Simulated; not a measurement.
**Simulated STM of Be(0001)-c(4x2)-Gd, bridge site**

What would an STM show on Be(0001)-c(4x2)-Gd, bridge site at several biases?

Calculated with an electronic-structure code; plane-wave DFT, PBE, built-in PAW, in the first sound run; inputs show where later runs differ.

## (1) The structure

The cell holds 17 atoms: 16 Be and 1 Gd. Its edges and angles: a = 4.580 Å, b = 3.966 Å, c = 25.132 Å, α = 90.0°, β = 90.0°, γ = 90.0°. Vacuum lies along c.

## (2) Relaxing the slab

The structure is relaxed first, because levels and dipoles at a surface follow the positions of the outer atoms.

Input file input.yaml:

```yaml
crystal:
  lattice:
    - [4.58, 0.0, 0.0]
    - [0.0, 3.9663963493, 0.0]
    - [0.0, 0.0, 25.131541324]
  atoms:
    - { symbol: Be, position: [0.0, 0.33333333, 0.3382204016] }
    - { symbol: Be, position: [0.25, 0.83333333, 0.3382204016] }
    - { symbol: Be, position: [0.5, 0.33333333, 0.3382204016] }
    - { symbol: Be, position: [0.75, 0.83333333, 0.3382204016] }
    - { symbol: Be, position: [0.0, 0.0, 0.4096133567] }
    - { symbol: Be, position: [0.25, 0.5, 0.4096133567] }
    - { symbol: Be, position: [0.5, 0.0, 0.4096133567] }
    - { symbol: Be, position: [0.75, 0.5, 0.4096133567] }
    - { symbol: Be, position: [0.0, 0.33333333, 0.4810063117] }
    - { symbol: Be, position: [0.25, 0.83333333, 0.4810063117] }
    - { symbol: Be, position: [0.5, 0.33333333, 0.4810063117] }
    - { symbol: Be, position: [0.75, 0.83333333, 0.4810063117] }
    - { symbol: Be, position: [0.0, 0.0, 0.5523992668] }
    - { symbol: Be, position: [0.25, 0.5, 0.5523992668] }
    - { symbol: Be, position: [0.5, 0.0, 0.5523992668] }
    - { symbol: Be, position: [0.75, 0.5, 0.5523992668] }
    - { symbol: Gd, position: [0.25, 0.0, 0.6617795984], spin: 7.0 }
magnetization:
  spin_polarized: true
kpoints:
  mp_grid: { grid: [6, 7, 1] }
hamiltonian:
  xc: pbe
scf:
  occupations: { method: fermi_dirac, width: 0.1 }
  convergence: { dr2_threshold: 1.0e-08 }
efield:
  axis: 3
  dipole_correction: true
  ramp_position: 0.97
  ramp_width: 0.06
relax:
  f_tol: 0.015
  max_steps: 90
  constraints: [{ sites: [0, 1, 2, 3, 4, 5, 6, 7] }]
output:
  write_potential: true
  write_density: true
  volumetric_format: npy
```

Command:

```
$ dft run input.yaml --threads 4 --pin off --max-ram 6144MiB --backend cpu --events-out ev --progress --plain --runs-dir out
```

Numbers of over 12 decimals in the logs are rounded to 6 here.

The program printed:

```text
Engine: dft, aarch64-unknown-linux-gnu
Pseudopotentials: kind: paw
Pseudopotential: Be, paw, valence charge 2, recommended cutoff 420 eV (normal), Be.paw
Pseudopotential: Gd, paw, valence charge 18, recommended cutoff 420 eV (normal), Gd.paw
Functional definition: PBE
  parameter kappa = 0.804
  parameter beta = 0.066725
  exchange = pbe_x(kappa = kappa, mu = beta*pi^2/3)
  correlation = pbe_c(beta = beta)
Crystal: 17 atoms, lattice volume = 456.542 Å³
Basis set: ecut = 420 eV, 8981 PW (Γ), exchange–correlation on 64×54×360 points (8 copies of the dense FFT grid, shifted against one another)
Bands: 46, of which v1, the nominal top of the filled ones, is band 25 counted from 1 (24 counted from 0)
Symmetry: 2 space group operations
k-points: 16 of 42 (time reversal used)
Non-local potential: Be, projectors of the file, l = 0: 2, l = 1: 2, l = 2: 1
Non-local potential: Gd, projectors of the file, l = 0: 3, l = 1: 2, l = 2: 2, l = 3: 3
PAW form: soft (Blöchl's): semilocal exchange-correlation on the pseudo side does not see the compensation charge
PAW one-centre angular grid: Be, 110 points (default); XC on 64 Gauss nodes
PAW one-centre angular grid: Gd, 590 points (default); XC on 64 Gauss nodes
Initial density: superposition of atomic densities (neutral atoms: chi_scale 0, normalization atom)
Starting moments: Σ|m| = 7 μB on 1 of 17 sites
Initial wavefunctions: pseudopotential atomic-orbital guess
Functional: x = pbe(κ = 0.804, μ = 0.219515), c = pbe(β = 0.066725)
SCF iter   1: F=—  HF=-10822.161996 eV  |F-HF|=—  |Δ(HF+E_count)|=         —  Δρ=1.79e-2 (↑1.30e-2 ↓1.79e-2)  dr2=1.08e2  dr2_m=2.74e-1  M=6.916 μB ∫|m|=6.933 μB  β_m=1.00  ethr=3.10e-3  p=0.000 e·Å  D=5.53e-9 V/Å  ΔV_dip=-0.00 eV  dr2_dipole=3.52e1  V_vac-E_F(+/−)=7.84/7.84 eV  ⟨swp⟩=15.9  Hψ=14185  notcnv=0  defer=27
Mixer restart at iter 1: flushing history
efield: sawtooth ramp at fractional position 0.9700 (set: `efield.ramp_position`, or a place that a band, a saddle search or an elastic batch's reference lends), width 0.0600; the density the first Hamiltonian is built on has a dipole p = 0.000 e·Å; the dipole correction subtracts the counter field D = 5.53e-9 V/Å, which shifts the + side's vacuum level by -0.00 eV against the − side's; the planar-averaged density in the ramp window peaks in size at 8.2e-8 e/Å³
preconditioner: auto → LDOS  [metal: Δε(μ)=0.071 eV  Ē_g=7.876 eV  σ=0.100 eV  W_gap=0.17  n_scr=54 (ndim 8)  ℏωp=11.3 eV  f_vac=0.482  D(μ)=2.98/eV (n_scr^D=8)]
spin=Collinear: LDOS preconditioning applied to the charge; magnetization (m = ρ↑ − ρ↓) channel mixes plain (no charge-response kernel on spin).
SCF iter   2: F=—  HF=-10813.617204 eV  |F-HF|=—  |Δ(HF+E_count)|=    8.54e0  Δρ=1.98e-2 (↑1.98e-2 ↓6.26e-3)  dr2=9.81e0  dr2_m=3.02e-1  M=6.813 μB ∫|m|=6.887 μB  β_m=0.26  ethr=3.10e-3  p=0.635 e·Å  D=2.52e-1 V/Å  ΔV_dip=-6.33 eV  dr2_dipole=5.76e0  V_vac-E_F(+/−)=1.47/7.80 eV  ⟨swp⟩=12.6  Hψ=8577  notcnv=0  defer=161
density mixer auto → msr1: a metal under ldos (density of states about μ 1.76 of a free-electron gas's, 54 screened modes)
SCF iter   3: F=—  HF=-10812.959907 eV  |F-HF|=—  |Δ(HF+E_count)|=   6.57e-1  Δρ=9.33e-3 (↑9.33e-3 ↓4.65e-3)  dr2=9.11e0  dr2_m=5.72e-2  M=6.781 μB ∫|m|=6.836 μB  β_m=0.43  ethr=3.10e-3  p=0.410 e·Å  D=1.62e-1 V/Å  ΔV_dip=-4.08 eV  dr2_dipole=1.28e0  V_vac-E_F(+/−)=2.97/7.05 eV  ⟨swp⟩=7.3  Hψ=4466  notcnv=0  defer=140
SCF iter   4: F=—  HF=-10812.858450 eV  |F-HF|=—  |Δ(HF+E_count)|=   1.01e-1  Δρ=6.56e-3 (↑6.56e-3 ↓3.47e-3)  dr2=1.61e1  dr2_m=3.28e-2  M=6.988 μB ∫|m|=7.124 μB  β_m=0.44  ethr=3.10e-3  p=0.489 e·Å  D=1.94e-1 V/Å  ΔV_dip=-4.88 eV  dr2_dipole=1.21e1  V_vac-E_F(+/−)=1.60/6.47 eV  ⟨swp⟩=8.2  Hψ=3926  notcnv=0  defer=132  recentre
SCF iter   5: F=—  HF=-10812.521001 eV  |F-HF|=—  |Δ(HF+E_count)|=   3.37e-1  Δρ=4.61e-3 (↑4.61e-3 ↓2.65e-3)  dr2=9.71e-1  dr2_m=7.14e-3  M=6.898 μB ∫|m|=6.996 μB  β_m=0.59  ethr=3.10e-3  p=0.370 e·Å  D=1.47e-1 V/Å  ΔV_dip=-3.69 eV  dr2_dipole=2.48e-2  V_vac-E_F(+/−)=2.60/6.29 eV  ⟨swp⟩=5.7  Hψ=2660  notcnv=0  defer=144
SCF iter   6: F=—  HF=-10812.528259 eV  |F-HF|=—  |Δ(HF+E_count)|=   7.26e-3  Δρ=1.99e-3 (↑1.99e-3 ↓1.16e-3)  dr2=1.49e0  dr2_m=2.13e-3  M=7.092 μB ∫|m|=7.240 μB  β_m=0.65  ethr=1.94e-3  p=0.321 e·Å  D=1.27e-1 V/Å  ΔV_dip=-3.19 eV  dr2_dipole=1.16e0  V_vac-E_F(+/−)=2.56/5.75 eV  ⟨swp⟩=4.1  Hψ=2937  notcnv=0  defer=139  recentre
SCF iter   7: F=—  HF=-10812.540399 eV  |F-HF|=—  |Δ(HF+E_count)|=   1.21e-2  Δρ=1.30e-3 (↑1.30e-3 ↓9.60e-4)  dr2=5.94e-1  dr2_m=6.05e-4  M=7.176 μB ∫|m|=7.344 μB  β_m=0.68  ethr=1.94e-3  p=0.299 e·Å  D=1.19e-1 V/Å  ΔV_dip=-2.98 eV  dr2_dipole=4.96e-1  V_vac-E_F(+/−)=2.69/5.67 eV  ⟨swp⟩=1.6  Hψ=1665  notcnv=0  defer=135
SCF iter   8: F=—  HF=-10812.547976 eV  |F-HF|=—  |Δ(HF+E_count)|=   7.58e-3  Δρ=1.05e-3 (↑1.05e-3 ↓6.14e-4)  dr2=5.79e-1  dr2_m=4.53e-4  M=7.332 μB ∫|m|=7.541 μB  β_m=0.55  ethr=1.19e-3  p=0.259 e·Å  D=1.03e-1 V/Å  ΔV_dip=-2.58 eV  dr2_dipole=4.02e-1  V_vac-E_F(+/−)=2.85/5.42 eV  ⟨swp⟩=4.0  Hψ=2045  notcnv=0  defer=144
SCF iter   9: F=—  HF=-10812.531580 eV  |F-HF|=—  |Δ(HF+E_count)|=   1.64e-2  Δρ=2.38e-4 (↑2.11e-4 ↓2.38e-4)  dr2=4.85e-3  dr2_m=1.40e-4  M=7.357 μB ∫|m|=7.573 μB  β_m=0.56  ethr=1.16e-3  p=0.222 e·Å  D=8.82e-2 V/Å  ΔV_dip=-2.22 eV  dr2_dipole=3.39e-3  V_vac-E_F(+/−)=3.07/5.28 eV  ⟨swp⟩=3.0  Hψ=1846  notcnv=0  defer=150
SCF iter  10: F=—  HF=-10812.532675 eV  |F-HF|=—  |Δ(HF+E_count)|=   1.10e-3  Δρ=1.50e-4 (↑1.26e-4 ↓1.50e-4)  dr2=1.26e-3  dr2_m=5.54e-5  M=7.324 μB ∫|m|=7.537 μB  β_m=0.78  ethr=9.70e-6  p=0.218 e·Å  D=8.63e-2 V/Å  ΔV_dip=-2.17 eV  dr2_dipole=8.58e-4  V_vac-E_F(+/−)=3.10/5.27 eV  ⟨swp⟩=3.2  Hψ=2520  notcnv=0  defer=142
SCF iter  11: F=—  HF=-10812.533603 eV  |F-HF|=—  |Δ(HF+E_count)|=   9.28e-4  Δρ=1.41e-4 (↑1.41e-4 ↓1.17e-4)  dr2=9.14e-4  dr2_m=5.84e-5  M=7.287 μB ∫|m|=7.499 μB  β_m=0.70  ethr=2.51e-6  p=0.214 e·Å  D=8.47e-2 V/Å  ΔV_dip=-2.13 eV  dr2_dipole=6.77e-4  V_vac-E_F(+/−)=3.16/5.29 eV  ⟨swp⟩=2.6  Hψ=2319  notcnv=0  defer=141
SCF iter  12: F=—  HF=-10812.533593 eV  |F-HF|=—  |Δ(HF+E_count)|=   1.03e-5  Δρ=1.42e-4 (↑1.42e-4 ↓6.46e-5)  dr2=2.81e-3  dr2_m=3.03e-5  M=7.302 μB ∫|m|=7.518 μB  β_m=0.65  ethr=1.83e-6  p=0.209 e·Å  D=8.29e-2 V/Å  ΔV_dip=-2.08 eV  dr2_dipole=1.44e-3  V_vac-E_F(+/−)=3.19/5.27 eV  ⟨swp⟩=2.2  Hψ=2277  notcnv=0  defer=140  recentre
[...]
SCF iter   8: F=—  HF=-10812.816221 eV  |F-HF|=—  |Δ(HF+E_count)|=   1.46e-7  Δρ=5.34e-6 (↑5.34e-6 ↓4.08e-6)  dr2=6.93e-7  dr2_m=2.10e-8  M=7.548 μB ∫|m|=7.762 μB  β_m=0.73  ethr=6.41e-9  p=0.209 e·Å  D=8.27e-2 V/Å  ΔV_dip=-2.08 eV  dr2_dipole=2.29e-8  V_vac-E_F(+/−)=3.16/5.24 eV  ⟨swp⟩=2.3  Hψ=2424  notcnv=0  defer=139
SCF iter   9: F=—  HF=-10812.816222 eV  |F-HF|=—  |Δ(HF+E_count)|=   7.20e-7  Δρ=1.95e-6 (↑1.95e-6 ↓1.60e-6)  dr2=3.84e-7  dr2_m=5.82e-9  M=7.547 μB ∫|m|=7.761 μB  β_m=0.63  ethr=1.39e-9  p=0.209 e·Å  D=8.28e-2 V/Å  ΔV_dip=-2.08 eV  dr2_dipole=1.75e-7  V_vac-E_F(+/−)=3.16/5.24 eV  ⟨swp⟩=2.5  Hψ=2527  notcnv=0  defer=139
SCF iter  10: F=—  HF=-10812.816222 eV  |F-HF|=—  |Δ(HF+E_count)|=   8.56e-9  Δρ=1.32e-6 (↑1.32e-6 ↓1.29e-6)  dr2=5.08e-8  dr2_m=5.49e-9  M=7.547 μB ∫|m|=7.760 μB  β_m=0.82  ethr=7.69e-10  p=0.209 e·Å  D=8.28e-2 V/Å  ΔV_dip=-2.08 eV  dr2_dipole=1.86e-8  V_vac-E_F(+/−)=3.15/5.24 eV  ⟨swp⟩=1.3  Hψ=1511  notcnv=0  defer=139
SCF iter  11: F=—  HF=-10812.816222 eV  |F-HF|=—  |Δ(HF+E_count)|=   5.93e-8  Δρ=1.03e-6 (↑1.03e-6 ↓8.29e-7)  dr2=1.09e-8  dr2_m=2.81e-9  M=7.547 μB ∫|m|=7.761 μB  β_m=0.87  ethr=1.02e-10  p=0.209 e·Å  D=8.28e-2 V/Å  ΔV_dip=-2.08 eV  dr2_dipole=4.91e-10  V_vac-E_F(+/−)=3.15/5.24 eV  ⟨swp⟩=2.6  Hψ=2535  notcnv=0  defer=139
SCF iter  12: F=—  HF=-10812.816222 eV  |F-HF|=—  |Δ(HF+E_count)|=   5.48e-8  Δρ=4.94e-7 (↑4.94e-7 ↓4.39e-7)  dr2=5.70e-9  dr2_m=6.72e-10  M=7.547 μB ∫|m|=7.761 μB  β_m=0.78  ethr=2.18e-11  p=0.209 e·Å  D=8.28e-2 V/Å  ΔV_dip=-2.08 eV  dr2_dipole=2.00e-9  V_vac-E_F(+/−)=3.15/5.24 eV  ⟨swp⟩=3.1  Hψ=2542  notcnv=0  defer=139
SCF iter  13: F=-10812.816222 eV  HF=-10812.816222 eV  |F-HF|=1.62e-10  |Δ(HF+E_count)|=   8.81e-9  Δρ=1.33e-7 (↑1.29e-7 ↓1.33e-7)  dr2=4.58e-10  dr2_m=5.39e-11  M=7.547 μB ∫|m|=7.761 μB  ethr=1.14e-11  p=0.209 e·Å  D=8.28e-2 V/Å  ΔV_dip=-2.08 eV  dr2_dipole=7.77e-11  V_vac-E_F(+/−)=3.15/5.24 eV  ⟨swp⟩=7.5  Hψ=9211  notcnv=0
SCF 5 converged in 13 iterations: F = -10812.816222 eV  dr2 = 4.58e-10
relax step   5: F+E_penalty+E_count = -10812.81622213 eV  Δ(F+E_penalty+E_count) = -1.030e-3 eV  max|allowed force component| = 7.734e-3 eV/Å  Δτ_max = 0.0185 Å  (13 SCF iters, accepted)
NSCF: frozen V_eff on 16 k-points
the band table was solved once a step of the walk had ended and its energy, with any forces and stress, was formed, with the checks that follow a solve (9926 applications of the Hamiltonian). They found nothing against the state; the energy, forces and stress were not computed again (output.eigenvalues in the input reference)
WARN: The output density's exchange-correlation potential varies sharply where the density is thin. Do not read a vacuum level from v_tot or v_xc, or from such a field of the output density. On a cell that repeats whose density bears no net charge and no dipole along the vacuum's axis use v_es (v_loc + v_h of the components); under efield.dipole_correction with no amplitude use v_es + v_field, which holds any externa [...]
SCF converged after 13 iterations
Magnetization: 7.5472 μB (28.7736 up, 21.2264 down)
Absolute magnetization: 7.7623 μB (∫|ρ↑−ρ↓|, with the PAW one-centre terms)
Spin contamination: 0.1306 ħ² per cell (⟨S²⟩ above its minimum at these occupations)
Per-site moments (μB) at R_I (Å): [(-0.00127744, 0.919351), (-0.00265048, 0.919351), (-0.00127744, 0.919351), (-0.00201278, 0.919351), (-0.00190888, 0.911866), (-0.00144517, 0.910137), (-0.00190888, 0.911866), (-0.00204798, 0.916913), (-0.0024061, 0.903406), (-0.00135605, 0.910137), (-0.0024061, 0.903406), (-0.00373655, 0.901622), (0.00248899, 0.901622), (-0.00288787, 0.944164), (0.00248899, 0.901622), (-0.014189, 0.946227), (6.915730, 1.129178)]
Free energy (F): -10812.816222 eV
Harris-Foulkes:  -10812.816222 eV  (|F-HF|=1.62e-10)
Internal energy: -10812.595906 eV  (E = F + TS)
E sigma→0 (E₀):  -10812.706064 eV
Entropy (-TS):   -0.220316 eV (-12.960 meV/atom)
Fermi energy:    0.421354 eV
Dipole field:    D = 0.082780 V/Å  (p = 0.208856 e·Å, saw-weighted, corrected)
Work function:   Φ+ = 3.1548 eV   Φ− = 5.2353 eV
Levels:          The Fermi level and band energies are counted from a zero that moves with the ramp; work functions are not
--- Per-component energies (eV) ---
  E_band       = -362.709874
  E_kinetic    = 707.724900
  E_local      = -21039.560064  (includes V_loc(G=0)·N_el)
  E_nonlocal   = 370.918670
  E_hartree    = 10149.922960
  E_xc         = -535.434718
  E_vxc        = -567.057122  (∫ρ·V_xc dr)
  E_paw        = -7406.940545  (= ΣΔE_a)
  E_vpaw       = -132.612330  (= ΣTr[D̂ρ^β])
  E_aug_tail   = -0.000011  (compensation charges beyond the density's cutoff)
  E_efield     = 0.008645  (sawtooth field / dipole correction)
  E_vefield    = -1.968947  (∫n·V_field dr)
  E_ewald      = 6940.764255
  E_smearing   = -0.220316  (= −TS)
  E_closure    = 0.000000  (closes the sum)
  Σ components = -10812.816222   (vs F -10812.816222, Δ=0.00e0)
--- Forces (eV/Å), atoms counted from 1 ---
  atom   1  Be    -0.02890121     0.03209951    -0.07658200
  atom   2  Be    -0.00000000    -0.00624510    -0.10070860
  atom   3  Be     0.02890121     0.03209951    -0.07658200
  atom   4  Be    -0.00000000    -0.02439584    -0.10454562
  atom   5  Be    -0.00130771     0.01473888     0.02208614
  atom   6  Be     0.00000000    -0.03538941     0.06235148
  atom   7  Be     0.00130771     0.01473888     0.02208614
  atom   8  Be     0.00000000    -0.02876253     0.25478731
  atom   9  Be    -0.00039575    -0.00023443     0.00179204
  atom  10  Be    -0.00000000    -0.00119385    -0.00300207
  atom  11  Be     0.00039575    -0.00023443     0.00179204
  atom  12  Be    -0.00000000    -0.00093224     0.00355994
  atom  13  Be    -0.00050427     0.00284459    -0.00773378
  atom  14  Be     0.00000000    -0.00150338     0.00612738
  atom  15  Be     0.00050427     0.00284459    -0.00773378
  atom  16  Be     0.00000000    -0.00161771     0.00328373
  atom  17  Gd     0.00000000     0.00114321    -0.00096069
  max |Σ_I F_I| component: 1.76e-5 eV/Å
--- Band table (eV; the first three rows and the last of 32) ---
  k-point 0 ↑: bands = [... 21 lower, -2.1313, -1.7770, -1.4468, -1.3173, -1.2810, -0.8477, 0.0680, 0.5583, ... 17 higher]
  k-point 1 ↑: bands = [... 21 lower, -1.9486, -1.8104, -1.3224, -1.2914, -0.7835, -0.6364, 0.1316, 0.1524, ... 17 higher]
  k-point 2 ↑: bands = [... 21 lower, -2.7102, -1.4208, -1.4037, -1.3802, -0.7713, -0.7557, -0.6339, -0.1896, ... 17 higher]
  k-point 15 ↓: bands = [... 21 lower, 0.7583, 0.7736, 0.8058, 0.8110, 0.8146, 0.8449, 0.8609, 1.0486, ... 17 higher]
--- Relaxed structure (5 steps of the walk, 5 accepted, 0 SCFs on fresh bases) ---
  F+E_penalty+E_count = -10812.81622213 eV   max|allowed force component| = 7.734e-3 eV/Å
  atoms:
    - { symbol: Be, position: [0.0, 0.33333333, 0.3382204016] }
    - { symbol: Be, position: [0.250000, 0.833333, 0.3382204016] }
    - { symbol: Be, position: [0.500000, 0.33333333, 0.3382204016] }
    - { symbol: Be, position: [0.75, 0.833333, 0.3382204016] }
    - { symbol: Be, position: [0.0, 0.0, 0.409613] }
    - { symbol: Be, position: [0.250000, 0.5, 0.409613] }
    - { symbol: Be, position: [0.500000, 0.0, 0.409613] }
    - { symbol: Be, position: [0.75, 0.5, 0.409613] }
    - { symbol: Be, position: [-0.000792075, 0.336405, 0.481640] }
    - { symbol: Be, position: [0.250000, 0.832157, 0.480038] }
    - { symbol: Be, position: [0.500792, 0.336405, 0.481640] }
    - { symbol: Be, position: [0.75, 0.832005, 0.480869] }
    - { symbol: Be, position: [-0.00156041, -0.00281135, 0.550400] }
    - { symbol: Be, position: [0.250000, 0.500046, 0.556472] }
    - { symbol: Be, position: [0.501560, -0.00281135, 0.550400] }
    - { symbol: Be, position: [0.75, 0.498688, 0.561776] }
    - { symbol: Gd, position: [0.250000, 0.00376728, 0.649200] }
```

It took 2.7 min on 4 threads of Arm Neoverse V1, shared host; peak memory 1.2 GiB; 10 min of CPU time.

Relaxation path:

```tsv
step	energy less that of the first step (eV)	largest force component (eV/Å)
1	0.0000	1.0412
2	-0.2008	0.4720
3	-0.2667	0.3608
4	-0.2812	0.1043
5	-0.2822	0.0077
```

The run keeps the 2 symmetry operations that it works with, so distortions that break them were not tested.

The atoms that moved most (Å):

```tsv
atom	dx	dy	dz	length
Gd17	0.000	0.015	-0.316	0.317
Be16	0.000	-0.005	0.236	0.236
Be14	0.000	0.000	0.102	0.102
Be15	0.007	-0.011	-0.050	0.052
Be13	-0.007	-0.011	-0.050	0.052
Be10	0.000	-0.005	-0.024	0.025
Be9	-0.004	0.012	0.016	0.020
Be11	0.004	0.012	0.016	0.020
```

The relaxed structure:

```cif
data_structure
_symmetry_space_group_name_H-M 'P 1'
_symmetry_Int_Tables_number 1
_cell_length_a 4.5800
_cell_length_b 3.9664
_cell_length_c 25.1315
_cell_angle_alpha 90.000
_cell_angle_beta 90.000
_cell_angle_gamma 90.000
_cell_volume 456.54
loop_
_atom_site_label
_atom_site_type_symbol
_atom_site_fract_x
_atom_site_fract_y
_atom_site_fract_z
_atom_site_occupancy
Be1 Be 0.00000 0.33333 0.33822 1
Be2 Be 0.25000 0.83333 0.33822 1
Be3 Be 0.50000 0.33333 0.33822 1
Be4 Be 0.75000 0.83333 0.33822 1
Be5 Be 0.00000 0.00000 0.40961 1
Be6 Be 0.25000 0.50000 0.40961 1
Be7 Be 0.50000 0.00000 0.40961 1
Be8 Be 0.75000 0.50000 0.40961 1
Be9 Be 0.99921 0.33641 0.48164 1
Be10 Be 0.25000 0.83216 0.48004 1
Be11 Be 0.50079 0.33641 0.48164 1
Be12 Be 0.75000 0.83200 0.48087 1
Be13 Be 0.99844 0.99719 0.55040 1
Be14 Be 0.25000 0.50005 0.55647 1
Be15 Be 0.50156 0.99719 0.55040 1
Be16 Be 0.75000 0.49869 0.56178 1
Gd17 Gd 0.25000 0.00377 0.64920 1
```

Numbers from this step:

| Item | Value |
| --- | --- |
| energy at zero smearing | -10812.7061 eV |
| total moment | 7.547 μB |
| work function, upper face | 3.155 eV |
| work function, lower face | 5.235 eV |
| dipole along the normal | 0.2089 e·Å |
| step between the vacuum levels | -2.080 eV |

Site moment by atom:

```tsv
atom	site moment (μB)
Be1	0.00
Be2	0.00
Be3	0.00
Be4	0.00
Be5	0.00
Be6	0.00
Be7	0.00
Be8	0.00
Be9	0.00
Be10	0.00
Be11	0.00
Be12	0.00
Be13	0.00
Be14	0.00
Be15	0.00
Be16	-0.01
Gd17	6.92
```

The relaxation took 5 steps and lowered the energy by 0.28 eV; the largest force on the free atoms ends at 0.0077 eV/Å.

The work function of the upper face is 3.15 eV.

(Part 1 of 3 ends here.)

[Logs are printed without paths, hosts, clocks, repeated set-up lines and the standing remarks that a program may print on its own settings, such as how far it seeks lower states.]

[Hosts, paths, dates, database ids (printed as entryN), source tags and the programs' standing remarks are cut or masked in the printed files.]
